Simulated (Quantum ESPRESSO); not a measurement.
# SiGe ([001] superlattice of 4 + 4 atomic layers, cell built by hand): band edges, effective masses and transport, part 2 of 8

Wanted: the gap, valleys, effective masses and constant-relaxation-time transport of SiGe ([001] superlattice of 4 + 4 atomic layers, cell built by hand).

Quantum ESPRESSO 7.5; DFT PBEsol, scalar-relativistic, plane waves, GBRV ultrasoft pseudopotentials.

So far, gap on the ground-state mesh (eV): step 2 (a first look on a coarse mesh) 0.418.

The structure was built from a prototype and need not be the compound's stable phase.

## (3) Relaxing the structure

Band edges move by tens of meV for each per cent of volume, so cell and ions are relaxed before anything is read from the bands.

File relax.in:

```
 &control
    calculation='vc-relax',
    prefix='x',
    outdir='./tmp',
    pseudo_dir='./pseudo',
    tprnfor=.true.,
    tstress=.true.,
    forc_conv_thr=2.0d-05,
    etot_conv_thr=1.0d-07,
    nstep=40,
 /
 &system
    ibrav=0,
    nat=8,
    ntyp=2,
    ecutwfc=45.0,
    ecutrho=270.0,
    occupations='fixed',
    nbnd=38,
 /
 &electrons
    conv_thr=1.0d-11,
    mixing_beta=0.7,
    electron_maxstep=100,
 /
 &ions
 /
 &cell
    press_conv_thr=0.1,
 /
ATOMIC_SPECIES
 Si     28.0850  Si.upf
 Ge     72.6300  Ge.upf
CELL_PARAMETERS angstrom
     3.920000000    0.000000000    0.000000000
     0.000000000    3.920000000    0.000000000
     0.000000000    0.000000000   11.080000000
ATOMIC_POSITIONS crystal
 Si     0.750000000   0.000000000   0.812500000
 Si     0.750000000   0.500000000   0.937500000
 Si     0.250000000   0.500000000   0.062500000
 Si     0.250000000   0.000000000   0.187500000
 Ge     0.750000000   0.000000000   0.312500000
 Ge     0.750000000   0.500000000   0.437500000
 Ge     0.250000000   0.500000000   0.562500000
 Ge     0.250000000   0.000000000   0.687500000
K_POINTS automatic
 8 8 4 0 0 0
```

Launch:

```sh
> OMP_NUM_THREADS=1 mpirun -n 4 pw.x -nk 4 -in relax.in > relax.out
```

Log:

```text
[banner, memory and clock lines left out]
Program PWSCF v.7.5

     Message from routine setup:
     using ibrav=0 with symmetry is DISCOURAGED, use correct ibrav instead

     G-vector sticks info

     bravais-lattice index     =            0
     lattice parameter (alat)  =       7.4077  a.u.
     unit-cell volume          =    1148.9695 (a.u.)^3
     number of atoms/cell      =            8
     number of atomic types    =            2
     number of electrons       =        72.00
     number of Kohn-Sham states=           38
     kinetic-energy cutoff     =      45.0000  Ry
     charge density cutoff     =     270.0000  Ry
     scf convergence threshold =      1.0E-11
     mixing beta               =       0.7000
     number of iterations used =            8  plain     mixing
     energy convergence thresh.=      1.0E-07
     force convergence thresh. =      2.0E-05
     press convergence thresh. =      1.0E-01
     Exchange-correlation= SLA  PW   PSX  PSC
                           (   1   4  10   8   0   0   0)
     nstep                     =           40

     celldm(1)=   7.407726  celldm(2)=   0.000000  celldm(3)=   0.000000
     celldm(4)=   0.000000  celldm(5)=   0.000000  celldm(6)=   0.000000

     crystal axes: (cart. coord. in units of alat)
               a(1) = (   1.000000   0.000000   0.000000 )
               a(2) = (   0.000000   1.000000   0.000000 )
               a(3) = (   0.000000   0.000000   2.826531 )

     reciprocal axes: (cart. coord. in units 2 pi/alat)
               b(1) = (  1.000000  0.000000  0.000000 )
               b(2) = (  0.000000  1.000000  0.000000 )
               b(3) = (  0.000000  0.000000  0.353791 )

     PseudoPot. # 1 for Si read from file:
     ./pseudo/Si.upf
     Pseudo is Ultrasoft + core correction, Zval =  4.0
     Using radial grid of  899 points,  6 beta functions with:
                l(1) =   0
                l(2) =   0
                l(3) =   1
                l(4) =   1
                l(5) =   2
                l(6) =   2
     Q(r) pseudized with  8 coefficients,  rinner =    0.900   0.900   0.900
                                                       0.900   0.900

     PseudoPot. # 2 for Ge read from file:
     ./pseudo/Ge.upf
     Pseudo is Ultrasoft + core correction, Zval = 14.0
     Using radial grid of  873 points,  6 beta functions with:
                l(1) =   0
                l(2) =   0
                l(3) =   1
                l(4) =   1
                l(5) =   2
                l(6) =   2
     Q(r) pseudized with  8 coefficients,  rinner =    1.400   1.400   1.400
                                                       1.400   1.400

     atomic species   valence    mass     pseudopotential
     Si                4.00    28.08500     Si( 1.00)
     Ge               14.00    72.63000     Ge( 1.00)

      8 Sym. Ops., with inversion, found ( 4 have fractional translation)

   Cartesian axes

     site n.     atom                  positions (alat units)
         1        Si     tau(   1) = (   0.7500000   0.0000000   2.2965561  )
         2        Si     tau(   2) = (   0.7500000   0.5000000   2.6498724  )
         3        Si     tau(   3) = (   0.2500000   0.5000000   0.1766582  )
         4        Si     tau(   4) = (   0.2500000   0.0000000   0.5299745  )
         5        Ge     tau(   5) = (   0.7500000   0.0000000   0.8832908  )
         6        Ge     tau(   6) = (   0.7500000   0.5000000   1.2366071  )
         7        Ge     tau(   7) = (   0.2500000   0.5000000   1.5899235  )
         8        Ge     tau(   8) = (   0.2500000   0.0000000   1.9432398  )

     number of k points=    75
                       cart. coord. in units 2pi/alat
        k(    1) = (   0.0000000   0.0000000   0.0000000), wk =   0.0078125
        k(    2) = (   0.0000000   0.0000000   0.0884477), wk =   0.0156250
        k(    3) = (   0.0000000   0.0000000  -0.1768953), wk =   0.0078125
        k(    4) = (   0.0000000   0.1250000   0.0000000), wk =   0.0156250
        k(    5) = (   0.0000000   0.1250000   0.0884477), wk =   0.0312500
        k(    6) = (   0.0000000   0.1250000  -0.1768953), wk =   0.0156250
        k(    7) = (   0.0000000   0.2500000   0.0000000), wk =   0.0156250
        k(    8) = (   0.0000000   0.2500000   0.0884477), wk =   0.0312500
        k(    9) = (   0.0000000   0.2500000  -0.1768953), wk =   0.0156250
        k(   10) = (   0.0000000   0.3750000   0.0000000), wk =   0.0156250
        k(   11) = (   0.0000000   0.3750000   0.0884477), wk =   0.0312500
        k(   12) = (   0.0000000   0.3750000  -0.1768953), wk =   0.0156250
        k(   13) = (   0.0000000  -0.5000000   0.0000000), wk =   0.0078125
        k(   14) = (   0.0000000  -0.5000000   0.0884477), wk =   0.0156250
        k(   15) = (   0.0000000  -0.5000000  -0.1768953), wk =   0.0078125
        k(   16) = (   0.1250000   0.1250000   0.0000000), wk =   0.0312500
[...]
Dense  grid:    86197 G-vectors     FFT dimensions: (  40,  40, 120)

     Smooth grid:    46857 G-vectors     FFT dimensions: (  32,  32,  90)

     Initial potential from superposition of free atoms

     starting charge      71.9942, renormalised to      72.0000
     Starting wfcs are   52 randomized atomic wfcs

     per-process dynamical memory:   130.3 Mb

     Self-consistent Calculation

     iteration #  1     ecut=    45.00 Ry     beta= 0.70
     Davidson diagonalization with overlap
     ethr =  1.00E-02,  avg # of iterations =  2.1

     Threshold (ethr) on eigenvalues was too large:
     Diagonalizing with lowered threshold

     Davidson diagonalization with overlap
     ethr =  2.26E-04,  avg # of iterations =  2.9

     total energy              =    -890.97987249 Ry
     estimated scf accuracy    <       0.17302317 Ry

     iteration #  2     ecut=    45.00 Ry     beta= 0.70
     Davidson diagonalization with overlap
     ethr =  2.40E-04,  avg # of iterations =  2.6

     total energy              =    -890.97305299 Ry
     estimated scf accuracy    <       0.03125724 Ry

     iteration #  3     ecut=    45.00 Ry     beta= 0.70
     Davidson diagonalization with overlap
     ethr =  4.34E-05,  avg # of iterations =  7.9

     total energy              =    -890.95163020 Ry
     estimated scf accuracy    <       0.26432754 Ry

     iteration #  4     ecut=    45.00 Ry     beta= 0.70
     Davidson diagonalization with overlap
     ethr =  4.34E-05,  avg # of iterations =  6.3

     total energy              =    -890.98913391 Ry
     estimated scf accuracy    <       0.00135718 Ry

     iteration #  5     ecut=    45.00 Ry     beta= 0.70
[...]
Davidson diagonalization with overlap
     ethr =  5.10E-10,  avg # of iterations =  3.4

     total energy              =    -890.99514063 Ry
     estimated scf accuracy    <          7.2E-09 Ry

     iteration # 10     ecut=    45.00 Ry     beta= 0.70
     Davidson diagonalization with overlap
     ethr =  9.99E-12,  avg # of iterations =  5.4

     total energy              =    -890.99514064 Ry
     estimated scf accuracy    <          7.4E-10 Ry

     iteration # 11     ecut=    45.00 Ry     beta= 0.70
     Davidson diagonalization with overlap
     ethr =  1.02E-12,  avg # of iterations =  3.3

     total energy              =    -890.99514064 Ry
     estimated scf accuracy    <          1.6E-10 Ry

     iteration # 12     ecut=    45.00 Ry     beta= 0.70
     Davidson diagonalization with overlap
     ethr =  2.16E-13,  avg # of iterations =  2.8

     total energy              =    -890.99514064 Ry
     estimated scf accuracy    <          3.2E-12 Ry

     iteration # 13     ecut=    45.00 Ry     beta= 0.70
     Davidson diagonalization with overlap
     ethr =  1.00E-13,  avg # of iterations =  1.9

     total energy              =    -890.99514064 Ry
     estimated scf accuracy    <          8.5E-13 Ry

     iteration # 14     ecut=    45.00 Ry     beta= 0.70
     Davidson diagonalization with overlap
     ethr =  1.00E-13,  avg # of iterations =  1.0

     total energy              =    -890.99514064 Ry
     estimated scf accuracy    <          1.6E-13 Ry

     iteration # 15     ecut=    45.00 Ry     beta= 0.70
     Davidson diagonalization with overlap
     ethr =  1.00E-13,  avg # of iterations =  1.0

     End of self-consistent calculation

[...]
k = 0.0000-0.5002 0.0000 (  5880 PWs)   bands (ev):

[...]
k = 0.0000-0.5002 0.0884 (  5870 PWs)   bands (ev):

[...]
k = 0.0000-0.5002-0.1768 (  5852 PWs)   bands (ev):

[...]
k = 0.1250-0.5002 0.0000 (  5880 PWs)   bands (ev):

[...]
k = 0.1250-0.5002 0.0884 (  5858 PWs)   bands (ev):

[...]
k = 0.1250-0.5002-0.1768 (  5852 PWs)   bands (ev):

[...]
k = 0.2499 0.3751-0.1768 (  5876 PWs)   bands (ev):

[...]
k = 0.2499-0.5002 0.0000 (  5890 PWs)   bands (ev):

[...]
k = 0.2499-0.5002 0.0884 (  5868 PWs)   bands (ev):

[...]
k = 0.2499-0.5002-0.1768 (  5868 PWs)   bands (ev):

[...]
k = 0.3749 0.3751-0.1768 (  5886 PWs)   bands (ev):

[...]
k = 0.3749-0.5002 0.0000 (  5868 PWs)   bands (ev):

[...]
k = 0.3749-0.5002 0.0884 (  5874 PWs)   bands (ev):

[...]
k = 0.3749-0.5002-0.1768 (  5880 PWs)   bands (ev):

[...]
k =-0.4999-0.5002 0.0000 (  5848 PWs)   bands (ev):

[...]
k =-0.4999-0.5002 0.0884 (  5860 PWs)   bands (ev):

[...]
k =-0.4999-0.5002-0.1768 (  5864 PWs)   bands (ev):

[...]
k = 0.1250 0.0000-0.0884 (  5829 PWs)   bands (ev):

[...]
k = 0.2499 0.0000-0.0884 (  5842 PWs)   bands (ev):

[...]
k = 0.3749 0.0000 0.0000 (  5858 PWs)   bands (ev):

[...]
k = 0.3749 0.0000-0.0884 (  5860 PWs)   bands (ev):

[...]
k = 0.3749 0.0000 0.1768 (  5856 PWs)   bands (ev):

[...]
k =-0.4999 0.0000 0.0000 (  5880 PWs)   bands (ev):

[...]
k =-0.4999 0.0000-0.0884 (  5866 PWs)   bands (ev):

[...]
k =-0.4999 0.0000 0.1768 (  5852 PWs)   bands (ev):

[...]
k = 0.2499 0.1250 0.0000 (  5846 PWs)   bands (ev):

[...]
k = 0.2499 0.1250-0.0884 (  5847 PWs)   bands (ev):

[...]
k = 0.2499 0.1250 0.1768 (  5848 PWs)   bands (ev):

[...]
k = 0.3749 0.1250 0.0000 (  5860 PWs)   bands (ev):

[...]
k = 0.3749 0.1250-0.0884 (  5856 PWs)   bands (ev):

[...]
k = 0.3749 0.1250 0.1768 (  5856 PWs)   bands (ev):

[...]
k =-0.4999 0.1250 0.0000 (  5884 PWs)   bands (ev):

[...]
k =-0.4999 0.1250-0.0884 (  5862 PWs)   bands (ev):

[...]
k =-0.4999 0.1250 0.1768 (  5848 PWs)   bands (ev):

[...]
k = 0.3749 0.2501 0.0000 (  5876 PWs)   bands (ev):

[...]
k = 0.3749 0.2501-0.0884 (  5869 PWs)   bands (ev):

[...]
k = 0.3749 0.2501 0.1768 (  5876 PWs)   bands (ev):

[...]
k =-0.4999 0.2501 0.0000 (  5890 PWs)   bands (ev):

[...]
k =-0.4999 0.2501-0.0884 (  5864 PWs)   bands (ev):

[...]
4.7242   4.7242   5.0867   5.0867   8.7590   8.7590

          k =-0.4999 0.2501 0.1768 (  5868 PWs)   bands (ev):

[...]
4.9746   4.9746   5.0487   5.0487   8.5449   8.5449

          k =-0.4999 0.3751 0.0000 (  5872 PWs)   bands (ev):

[...]
4.2110   4.2110   4.3001   4.3001   8.1864   8.1864

          k =-0.4999 0.3751-0.0884 (  5876 PWs)   bands (ev):

   -17.2629 -17.2629 -17.2216 -17.2216 -17.1207 -17.1207 -17.1103 -17.1103
   -17.0745 -17.0745 -17.0348 -17.0348 -17.0215 -17.0215 -17.0146 -17.0146
   -16.9412 -16.9412 -16.9044 -16.9044  -2.1559  -2.1559  -1.4685  -1.4685
    -0.4642  -0.4642   0.2015   0.2015   3.1574   3.1574   3.7943   3.7943
     4.2695   4.2695   4.5202   4.5202   8.1253   8.1253

          k =-0.4999 0.3751 0.1768 (  5880 PWs)   bands (ev):

   -17.2629 -17.2629 -17.2216 -17.2216 -17.1207 -17.1207 -17.1103 -17.1103
   -17.0745 -17.0745 -17.0348 -17.0348 -17.0215 -17.0215 -17.0146 -17.0146
   -16.9412 -16.9412 -16.9044 -16.9044  -2.1508  -2.1508  -1.4830  -1.4830
    -0.4529  -0.4529   0.2050   0.2050   3.3070   3.3070   3.4884   3.4884
     4.4315   4.4315   4.5014   4.5014   8.4903   8.4903

     highest occupied, lowest unoccupied level (ev):     7.3802    7.6369

!    total energy              =    -890.99514064 Ry
     estimated scf accuracy    <          3.2E-14 Ry

     The total energy is the sum of the following terms:
     one-electron contribution =    -842.57459350 Ry
     hartree contribution      =     478.97292081 Ry
     xc contribution           =    -247.60899096 Ry
     ewald contribution        =    -279.78447700 Ry

     convergence has been achieved in  15 iterations

     Forces acting on atoms (cartesian axes, Ry/au):

     atom    1 type  1   force =     0.00000000    0.00000000    0.00001026
     atom    2 type  1   force =     0.00000000    0.00000000    0.00001251
     atom    3 type  1   force =     0.00000000    0.00000000   -0.00001251
     atom    4 type  1   force =     0.00000000    0.00000000   -0.00001026
     atom    5 type  2   force =     0.00000000    0.00000000   -0.00000169
     atom    6 type  2   force =     0.00000000    0.00000000    0.00001741
     atom    7 type  2   force =     0.00000000    0.00000000   -0.00001741
     atom    8 type  2   force =     0.00000000    0.00000000    0.00000169

     Total force =     0.000034     Total SCF correction =     0.000001

     Computing stress (Cartesian axis) and pressure

          total   stress  (Ry/bohr**3)                   (kbar)     P=       -0.00
   0.00000010   0.00000000   0.00000000            0.01        0.00        0.00
   0.00000000  -0.00000009   0.00000000            0.00       -0.01        0.00
   0.00000000   0.00000000  -0.00000011            0.00        0.00       -0.02

     XML data file, charge density, pseudopotentials, collected wavefunctions
```

Run time: 18 min. Hardware: 4 MPI ranks of Arm Neoverse V1, shared host; peak memory 0.25 GiB.

Step by step:

| step | energy less that of the first step (eV) | largest force (eV/Å) | volume (Å³) |
| --- | --- | --- | --- |
| 1 | 0.0000 | 0.5195 | 170.26 |
| 2 | -0.0181 | 0.4231 | 170.33 |
| 3 | -0.0354 | 0.3338 | 170.37 |
| 4 | -0.0560 | 0.2197 | 170.38 |
| 5 | -0.0747 | 0.1308 | 170.36 |
| 6 | -0.0792 | 0.0826 | 170.32 |
| 7 | -0.0796 | 0.0457 | 170.32 |
| 8 | -0.0798 | 0.0041 | 170.30 |
| 9 | -0.0798 | 0.0014 | 170.30 |
| 10 | -0.0798 | 0.0011 | 170.30 |
| 11 | -0.0798 | 0.0007 | 170.29 |
| 12 | -0.0798 | 0.0005 | 170.29 |
| 13 | -0.0798 | 0.0004 | 170.29 |

| conventional cell, symmetrised | before | after | change |
| --- | --- | --- | --- |
| a (Å) | 3.920 | 3.921 | +0.0 % |
| b (Å) | 3.920 | 3.919 | -0.0 % |
| c (Å) | 11.080 | 11.083 | +0.0 % |
| volume (Å³/atom) | 21.28 | 21.29 | +0.0 % |

The atoms that moved most (Å, as changes of fractional coordinates times the final cell):

| atom | dx | dy | dz | length |
| --- | --- | --- | --- | --- |
| Ge8 | 0.000 | 0.000 | 0.084 | 0.084 |
| Ge5 | 0.000 | 0.000 | -0.084 | 0.084 |
| Si1 | 0.000 | 0.000 | 0.080 | 0.080 |
| Si4 | 0.000 | 0.000 | -0.080 | 0.080 |
| Ge7 | 0.000 | 0.000 | 0.025 | 0.025 |
| Ge6 | 0.000 | 0.000 | -0.025 | 0.025 |
| Si3 | 0.000 | 0.000 | -0.025 | 0.025 |
| Si2 | 0.000 | 0.000 | 0.025 | 0.025 |

This step gave:

- free energy: -12122.6065 eV
- energy per atom: -1515.3258 eV
- volume per atom: 21.29 Å³
- pressure: -6.67e-4 GPa
- gap on the ground-state mesh: 0.2567 eV

The relaxation ends with a largest force of 4.5e-4 eV/Å.

[end of part 2 of 8]

[Launcher and loader lines and one remark on files are left out of these logs.]

[Logs are printed without paths, hosts, clocks, repeated set-up lines and the standing remarks that a program may print on its own settings, such as how far it seeks lower states.]

[Hosts, paths, dates, database ids (printed as entryN), source tags and the programs' standing remarks are cut or masked in the printed files.]
